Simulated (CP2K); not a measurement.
# Core excitations of chlorine monofluoride

Aim: the absorption lines of gas-phase chlorine monofluoride (Cl L₂,₃ and F K edges), atom by atom, and how they depend on functional, basis and the core-level correction.

Program: CP2K 2026.2. Level of theory: linear-response TDDFT with core-valence separation, all-electron GAPW. Results are calculated unless marked as measured.

## (1) Starting point

Bond lengths: F1–Cl2 1.629 Å.

## (2) Geometry

The start structure is a rough guess, built from the bonding pattern.

The input, run.inp:

```
&GLOBAL
  PROJECT mol
  RUN_TYPE GEO_OPT
  PRINT_LEVEL LOW
  PREFERRED_DIAG_LIBRARY SCALAPACK
&END GLOBAL
&MOTION
  &GEO_OPT
    OPTIMIZER BFGS
    MAX_ITER 60
    MAX_FORCE 6.0E-4
    MAX_DR 6.0E-3
    RMS_DR 3.0E-3
  &END GEO_OPT
&END MOTION
&FORCE_EVAL
  &DFT
    BASIS_SET_FILE_NAME BASIS_MOLOPT_UZH
    POTENTIAL_FILE_NAME POTENTIAL_UZH
    CHARGE 0
    &MGRID
      CUTOFF 320
      REL_CUTOFF 40
    &END MGRID
    &SCF
      EPS_SCF 1.0E-6
      MAX_SCF 60
    &END SCF
    &XC
      &XC_FUNCTIONAL PBE
      &END XC_FUNCTIONAL
    &END XC
  &END DFT
  &SUBSYS
    &CELL
      ABC 9 9 9
      PERIODIC XYZ
    &END CELL
    &TOPOLOGY
      &CENTER_COORDINATES
      &END CENTER_COORDINATES
    &END TOPOLOGY
    &COORD
      F     0.814300    0.000000    0.000000
      Cl   -0.814300    0.000000    0.000000
    &END COORD
    &KIND F
      BASIS_SET TZV2P-MOLOPT-PBE-GTH-q7
      POTENTIAL GTH-PBE-q7
    &END KIND
    &KIND Cl
      BASIS_SET TZV2P-MOLOPT-PBE-GTH-q7
      POTENTIAL GTH-PBE-q7
    &END KIND
  &END SUBSYS
&END FORCE_EVAL
```

On the command line:

```console
$ OMP_NUM_THREADS=2 cp2k.psmp -i run.inp -o run.out
```

Numbers of over 12 decimals in the logs are rounded to 6 here.

Log:

```text
 [... set-up and first SCF ...]
    13 DIIS/Diag.  0.81E-06    0.3     0.00000041       -39.1478256372 -3.40E-12
  *** SCF run converged in    13 steps ***
  Electronic density on regular grids:        -13.9999979575        0.0000020425
  Core density on regular grids:               13.9999999993       -0.0000000007
  Total charge density on r-space grids:        0.0000020418
  Total charge density g-space grids:           0.0000020418
  Overlap energy of the core charge distribution:               4.7531e-10
[...]
Total charge density on r-space grids:        0.0000020604
  Total charge density g-space grids:           0.0000020604
  Overlap energy of the core charge distribution:               2.2782e-10
  Self energy of the core charge distribution:                -98.054956
  Core Hamiltonian energy:                                     25.689054
  Hartree energy:                                              40.710917
  Exchange-correlation energy:                                 -7.493187
  Total energy:                                               -39.148172
 ENERGY| Total FORCE_EVAL ( QS ) energy [hartree]            -39.148172
```

Elapsed: 19 s, on 2 threads of Arm Neoverse V1, shared host; peak memory 0.5 GiB.

The optimisation converged. Bond lengths (Å): F1–Cl2 1.654.

## (3) Cl L₂,₃ edge, PBEh(45%), aug-pc-2

One atom of each bonding pattern is excited: Cl2 (bonded to F).

The input, run.inp:

```
&GLOBAL
  PROJECT mol
  RUN_TYPE ENERGY
  PRINT_LEVEL LOW
  PREFERRED_DIAG_LIBRARY SCALAPACK
&END GLOBAL
&FORCE_EVAL
  &DFT
    BASIS_SET_FILE_NAME EMSL_BASIS_SETS
    POTENTIAL_FILE_NAME POTENTIAL
    AUTO_BASIS RI_XAS MEDIUM
    CHARGE 0
    &MGRID
      CUTOFF 300
      REL_CUTOFF 50
      NGRIDS 5
    &END MGRID
    &QS
      METHOD GAPW
    &END QS
    &POISSON
      PERIODIC NONE
      PSOLVER WAVELET
    &END POISSON
    &SCF
      SCF_GUESS ATOMIC
      EPS_SCF 1.0E-07
      MAX_SCF 60
    &END SCF
    &RELATIVISTIC
      METHOD ZORA
      ZORA_TYPE MP
      TRANSFORMATION ATOM
    &END RELATIVISTIC
    &XC
      &XC_FUNCTIONAL
        &HYB_GGA_XC_PBEH
          _BETA 0.45
        &END HYB_GGA_XC_PBEH
      &END XC_FUNCTIONAL
      &HF
        FRACTION 0.45
        &MEMORY
          MAX_MEMORY 3000
        &END MEMORY
      &END HF
    &END XC
    &XAS_TDP
      &DONOR_STATES
        DEFINE_EXCITED BY_INDEX
        ATOM_LIST 2
        STATE_TYPES 2p
        N_SEARCH 6
        LOCALIZE
      &END DONOR_STATES
      TAMM_DANCOFF T
      N_EXCITED 16
      EXCITATIONS RCS_SINGLET
      EXCITATIONS RCS_TRIPLET
      SOC
      GRID Cl 150 200
      &KERNEL
        RI_REGION 3
        &XC_FUNCTIONAL
          &HYB_GGA_XC_PBEH
            _BETA 0.45
          &END HYB_GGA_XC_PBEH
        &END XC_FUNCTIONAL
        &EXACT_EXCHANGE
          FRACTION 0.45
        &END EXACT_EXCHANGE
      &END KERNEL
    &END XAS_TDP
    &LOCALIZE
    &END LOCALIZE
  &END DFT
  &SUBSYS
    &CELL
      ABC 10 10 10
      PERIODIC NONE
    &END CELL
    &TOPOLOGY
      &CENTER_COORDINATES
      &END CENTER_COORDINATES
    &END TOPOLOGY
    &COORD
      F     0.827184   -0.000000   -0.000000
      Cl   -0.827184    0.000000    0.000000
    &END COORD
    &KIND F
      BASIS_SET aug-pc-2
      POTENTIAL ALL
    &END KIND
    &KIND Cl
      BASIS_SET aug-pc-2
      POTENTIAL ALL
    &END KIND
  &END SUBSYS
&END FORCE_EVAL
```

Log:

```text
[banner, memory and clock lines left out]
 [... set-up lines ...]
 [... banner ...]
 TOTAL NUMBERS AND MAXIMUM NUMBERS
  Total number of            - Atomic kinds:                                   2
                             - Atoms:                                          2
                             - Shell sets:                                    26
                             - Shells:                                        30
                             - Primitive Cartesian functions:                 53
                             - Cartesian basis functions:                    114
                             - Spherical basis functions:                     96
  Maximum angular momentum of the orbital basis functions:                     3
 SCF PARAMETERS         Density guess:                                    ATOMIC
                        max_scf:                                              60
                        max_scf_history:                                       0
                        max_diis:                                              4
                        eps_scf:                                        1.00E-07
                        eps_scf_history:                                0.00E+00
                        eps_diis:                                       1.00E-01
                        eps_eigval:                                     1.00E-05
                        level_shift [a.u.]:                             0.000000
                        Mixing method:                           DIRECT_P_MIXING
                        No outer SCF
 Extrapolation method: initial_guess
 Number of electrons:                                                         26
 Number of occupied orbitals:                                                 13
 Number of molecular orbitals:                                                13
 Number of orbital functions:                                                 96
 Number of independent orbital functions:                                     96
 SCF WAVEFUNCTION OPTIMIZATION
  Step     Update method      Time    Convergence         Total energy    Change
     1 P_Mix/Diag. 0.40E+00    5.7     0.30589935      -561.9695898447 -5.62E+02
     2 P_Mix/Diag. 0.40E+00    0.9     0.15524099      -561.9125788758  5.70E-02
     3 P_Mix/Diag. 0.40E+00    0.9     0.09566713      -561.8960124573  1.66E-02
     4 DIIS/Diag.  0.12E-01    0.9     0.05956387      -561.8929757680  3.04E-03
     5 DIIS/Diag.  0.77E-02    0.9     0.00030276      -561.8989246188 -5.95E-03
     6 DIIS/Diag.  0.72E-02    0.9     0.00322670      -561.8989319379 -7.32E-06
     7 DIIS/Diag.  0.38E-02    0.9     0.00158375      -561.8989738224 -4.19E-05
     8 DIIS/Diag.  0.83E-03    0.9     0.00024930      -561.8989838341 -1.00E-05
     9 DIIS/Diag.  0.47E-04    0.9     0.00001624      -561.8989842386 -4.04E-07
    10 DIIS/Diag.  0.88E-05    0.9     0.00000527      -561.8989842398 -1.16E-09
    11 DIIS/Diag.  0.31E-05    0.9     0.00000195      -561.8989842398 -2.82E-11
    12 DIIS/Diag.  0.12E-05    0.9     0.00000045      -561.8989842398 -3.75E-12
    13 DIIS/Diag.  0.52E-06    0.9     0.00000019      -561.8989842398  2.27E-13
    14 DIIS/Diag.  0.18E-06    0.9     0.00000006      -561.8989842398 -6.82E-13
  *** SCF run converged in    14 steps ***
  Electronic density on regular grids:        -14.2765558693       11.7234441307
  Core density on regular grids:               26.0000000000        0.0000000000
  Hard and soft densities (Lebedev):          -37.6925884370      -25.9691449707
  Total Rho_soft + Rho1_hard - Rho1_soft      -25.9999993355
  Total charge density (r-space):               0.0000006645
  Total Rho_soft + Rho0_soft (g-space):         0.0000005068
  Overlap energy of the core charge distribution:               8.3593e-10
  Self energy of the core charge distribution:               -303.405816
  Core Hamiltonian energy:                                   -272.590120
  Hartree energy:                                              45.323486
  Exchange-correlation energy:                                 -4.319772
  Hartree-Fock Exchange energy:                               -16.888235
  GAPW| Exc from hard and soft atomic rho1:                   -17.233487
  GAPW| local Eh = 1 center integrals:                          7.214960
  Total energy:                                              -561.898984
  !===========================================================================!
  !                              XAS TDP                                      !
  !    Starting TDDFPT driven X-rays absorption spectroscopy calculations     !
  !===========================================================================!
  # Create and initialize the XAS_TDP environment
 LOCALIZE| The spread relative to a set of orbitals is computed
 LOCALIZE| Orbitals to be localized: Those with index between          1 and        6
 LOCALIZE| Spread defined by the Berry phase operator
 LOCALIZE| Optimal unitary transformation generated by Jacobi algorithm
  XAS_TDP| Reference calculation: Restricted Closed-Shell Kohn-Sham
  XAS_TDP| Tamm-Dancoff Approximation (TDA): On
  XAS_TDP| Transition Dipole Representation: VELOCITY
  XAS_TDP| EPS_PGF_XAS: 1.0E-05 (= EPS_PGF_ORB)
  XAS_TDP| EPS_FILTER: 1.0E-10
  XAS_TDP| Radial Grid(s) Info: Kind,  na,  nr
                                  Cl, 150, 200
  XAS_TDP| RI Region's Radius:  3.00 Ang
  XAS_TDP| XC Kernel Functional(s) used for the kernel:
 [... set-up lines ...]
  XAS_TDP| Exact Exchange Kernel: Yes
  EXACT_EXCHANGE| Scale: 0.450
  EXACT_EXCHANGE| Potential : Coulomb
  EXACT_EXCHANGE| EPS_SCREENING: 1.0E-08
  XAS_TDP| Overlap matrix occupation:  1.00
  # Localizing core orbitals for better identification
    Spread Functional     sum_in -w_i ln(|z_in|^2)    sum_in w_i(1-|z_in|^2)
                          sum_in w_i(1-|z_in|^2)/n
    Initial Spread (Berry) :                 0.9012823411        0.8971957338
                                             0.1495326223
    Localization by iterative Jacobi rotation
    Localization  for spin   1 converged in   1445 iterations
    Spread Functional     sum_in -w_i ln(|z_in|^2)    sum_in w_i(1-|z_in|^2)
                          sum_in w_i(1-|z_in|^2)/n
    Total Spread (Berry) :                   0.7235414267        0.7214295954
                                             0.1202382659
  # Diagonalize localized MOs wrt the KS matrix in the subspace of each excited
    atom for better donor state identification.
  # Assign the relevant subset of the    6  lowest energy MOs to excited atoms
                    Associated    Associated        Distance to   MO spread (Ang^2)
  Spin  MO index    atom index     atom kind    MO center (Ang)   -w_i ln(|z_ij|^2)
     1         1             2            Cl          4.992E-06           3.165E-03
     1         3             2            Cl          1.858E-03           6.558E-02
     1         4             2            Cl          1.548E-03           5.745E-02
     1         5             2            Cl          2.056E-04           5.722E-02
     1         6             2            Cl          2.056E-04           5.722E-02
  # Integrating the xc kernel on the atomic grids ...
      Excited atom, natoms in RI_REGION:
                 2                    2
  # Computing the RI 3-center Coulomb integrals ...
  # Computing the RI 3-center Exchange integrals for batch    1(/   1) of 1 atoms of kind: Cl
  # Start of calculations for donor state of type 2p for atom   2 of kind Cl
    The following localized MO(s) have been associated with the donor state(s)
    based on the overlap with the components of a minimal STO basis:
                                             Spin   MO index     overlap(sum)
                                                1          4          0.99855
                                                1          5          0.99855
                                                1          6          0.99679
    The next best overlap for spin 1 is 0.00722 for MO with index    3
    Mulliken population analysis retricted to the associated MO(s) yields:
                                                  Spin  MO index     charge
                                                     1         4      1.000
                                                     1         5      1.000
                                                     1         6      1.000
    Calculations done:
    First singlet XAS excitation energy (eV):                196.700467
    First triplet XAS excitation energy (eV):                196.327386
    First SOC XAS excitation energy (eV):                    195.814439
  !===========================================================================!
  !     End of TDDFPT driven X-rays absorption spectroscopy calculations      !
  !===========================================================================!
 ENERGY| Total FORCE_EVAL ( QS ) energy [hartree]           -561.898984
```

It took 27 s on 2 threads; peak memory 1.1 GiB.

96 basis functions. The leading line of an atom is its first one with 35 % of the strongest within 2.5 eV of its lowest line over the strength cut. The first lines with a strength over 0.0003, states within 0.01 eV together:

```csv
atom,energy (eV),states,"strength, one atom"
Cl2 (bonded to F),196.04,2,0.0060
,197.55,2,0.0047
,198.54,1,0.0004
,204.04,2,0.0021
,204.25,2,0.0021
,204.30,1,0.0039
,205.51,1,0.0003
```

Broadened with Gaussians of full width 0.5 eV, alike atoms added (oscillator strength per eV; rows of zeros left out):

```csv
E (eV),sum
195.75,0.005
196.00,0.011
196.25,0.007
196.50,0.001
197.25,0.003
197.50,0.009
197.75,0.006
198.00,0.001
198.50,0.001
203.75,0.002
204.00,0.009
204.25,0.014
204.50,0.007
204.75,0.001
205.00,0.001
205.25,0.002
205.50,0.005
205.75,0.011
206.00,0.007
206.25,0.004
206.50,0.018
206.75,0.048
207.00,0.059
207.25,0.033
207.50,0.007
207.75,0.001
208.00,0.003
208.25,0.021
208.50,0.058
208.75,0.080
209.00,0.043
209.25,0.007
209.50,0.001
209.75,0.004
```

## (4) GW2X correction, Cl L₂,₃ edge

Changed: GW2X switched on. The orbitals of the earlier run with this functional and basis are copied in, so most of the SCF is skipped.

Changes to run.inp since step 3:

```diff
@@ -25,3 +25,3 @@
     &SCF
-      SCF_GUESS ATOMIC
+      SCF_GUESS RESTART
       EPS_SCF 1.0E-07
@@ -72,2 +72,4 @@
       &END KERNEL
+      &GW2X
+      &END GW2X
     &END XAS_TDP
```

Log:

```text
 [... SCF ...]
 Total energy:                                              -561.898984
 [...]
  # Start of calculations for donor state of type 2p for atom   2 of kind Cl
    The following localized MO(s) have been associated with the donor state(s)
    based on the overlap with the components of a minimal STO basis:
                                             Spin   MO index     overlap(sum)
                                                1          4          1.00480
                                                1          5          1.00480
                                                1          6          0.99679
    The next best overlap for spin 1 is 0.00722 for MO with index    3
    Mulliken population analysis retricted to the associated MO(s) yields:
                                                  Spin  MO index     charge
                                                     1         4      1.000
                                                     1         5      1.000
                                                     1         6      1.000
    - GW2X correction for donor MO with spin  1 and MO index    4:
                             iteration                convergence (eV)
                                     1                       10.217182
                                     2                        0.818962
                                     3                        0.002630
      Final GW2X shift for this donor MO (eV):   3.433403
    - GW2X correction for donor MO with spin  1 and MO index    5:
                             iteration                convergence (eV)
                                     1                       10.344334
[...]
Final GW2X shift for this donor MO (eV):   3.583568
    - GW2X correction for donor MO with spin  1 and MO index    6:
                             iteration                convergence (eV)
[...]
2                        0.847920
                                     3                        0.002892
      Final GW2X shift for this donor MO (eV):   3.583568
    Calculations done:
    First singlet XAS excitation energy (eV):                200.284036
    First triplet XAS excitation energy (eV):                199.760841
    First SOC XAS excitation energy (eV):                    199.292954
    Ionization potentials for XPS (GW2X + SOC):              210.772682
                                                             209.416870
                                                             209.180323
  !===========================================================================!
  !     End of TDDFPT driven X-rays absorption spectroscopy calculations      !
  !===========================================================================!
 ENERGY| Total FORCE_EVAL ( QS ) energy [hartree]           -560.986902
```

Run time: 16 s. Hardware: 2 threads; peak memory 1.1 GiB.

The closing ENERGY line (-560.987 Ha) differs from the SCF total energy (-561.899 Ha); it is printed after the GW2X step and isn't used here.

The lowest line over the strength cut lies at 199.60 eV, against 196.04 eV (PBEh(45%), aug-pc-2).

Core ionisation energies at this level: Cl2 209.18/209.42/210.77 eV; the 2p½ level lies 1.47 eV above the 2p3/2 pair.

## (5) F K edge, PBEh(45%), aug-pc-2

One atom of each bonding pattern is excited: F1 (bonded to Cl).

Changes to run.inp since step 4:

```diff
@@ -25,3 +25,3 @@
     &SCF
-      SCF_GUESS RESTART
+      SCF_GUESS ATOMIC
       EPS_SCF 1.0E-07
@@ -29,7 +29,2 @@
     &END SCF
-    &RELATIVISTIC
-      METHOD ZORA
-      ZORA_TYPE MP
-      TRANSFORMATION ATOM
-    &END RELATIVISTIC
     &XC
@@ -50,4 +45,4 @@
         DEFINE_EXCITED BY_INDEX
-        ATOM_LIST 2
-        STATE_TYPES 2p
+        ATOM_LIST 1
+        STATE_TYPES 1s
         N_SEARCH 6
@@ -56,7 +51,4 @@
       TAMM_DANCOFF T
-      N_EXCITED 16
-      EXCITATIONS RCS_SINGLET
-      EXCITATIONS RCS_TRIPLET
-      SOC
-      GRID Cl 150 200
+      N_EXCITED 30
+      GRID F 150 200
       &KERNEL
@@ -72,4 +64,2 @@
       &END KERNEL
-      &GW2X
-      &END GW2X
     &END XAS_TDP
```

Log:

```text
 [... SCF ...]
 Total energy:                                              -559.802506
 [...]
  # Start of calculations for donor state of type 1s for atom   1 of kind F
    The following localized MO(s) have been associated with the donor state(s)
    based on the overlap with the components of a minimal STO basis:
                                             Spin   MO index     overlap(sum)
                                                1          2          0.99968
    The next best overlap for spin 1 is 0.00000 for MO with index    1
    Mulliken population analysis retricted to the associated MO(s) yields:
                                                  Spin  MO index     charge
                                                     1         2      1.000
    Calculations done:
    First singlet XAS excitation energy (eV):                677.056979
  !===========================================================================!
  !     End of TDDFPT driven X-rays absorption spectroscopy calculations      !
  !===========================================================================!
 ENERGY| Total FORCE_EVAL ( QS ) energy [hartree]           -559.802506
```

It took 24 s on 2 threads; peak memory 1.2 GiB.

96 basis functions. The leading line of an atom is its first one with 35 % of the strongest within 2.5 eV of its lowest line over the strength cut. The first lines with a strength over 0.0015, states within 0.01 eV together:

```csv
atom,energy (eV),states,"strength, one atom"
F1 (bonded to Cl),677.06,1,0.0509
,685.43,1,0.0030
,686.47,2,0.0038
,687.61,2,0.0128
,690.72,1,0.0037
,690.79,2,0.0097
,692.34,1,0.0019
```

On this uncorrected scale the thresholds (GW2X ionisation energy less its shift, from the run below) lie at F1 686.8 eV; lines above them are discretised continuum.

Broadened with Gaussians of full width 0.5 eV, alike atoms added (oscillator strength per eV; rows of zeros left out):

```csv
E (eV),sum
676.50,0.003
676.75,0.034
677.00,0.092
677.25,0.063
677.50,0.011
685.00,0.001
685.25,0.004
685.50,0.005
685.75,0.002
686.00,0.001
686.25,0.005
686.50,0.008
686.75,0.004
687.00,0.001
687.25,0.006
687.50,0.021
687.75,0.019
688.00,0.005
690.25,0.001
690.50,0.012
690.75,0.025
691.00,0.014
```

[end of part 1 of 2]

[Banner, clock and machine lines of the logs are left out without a mark of their own.]

[Logs are printed without paths, hosts, clocks, repeated set-up lines and the standing remarks that a program may print on its own settings, such as how far it seeks lower states.]

[Hosts, paths, dates, database ids (printed as entryN), source tags and the programs' standing remarks are cut or masked in the printed files.]
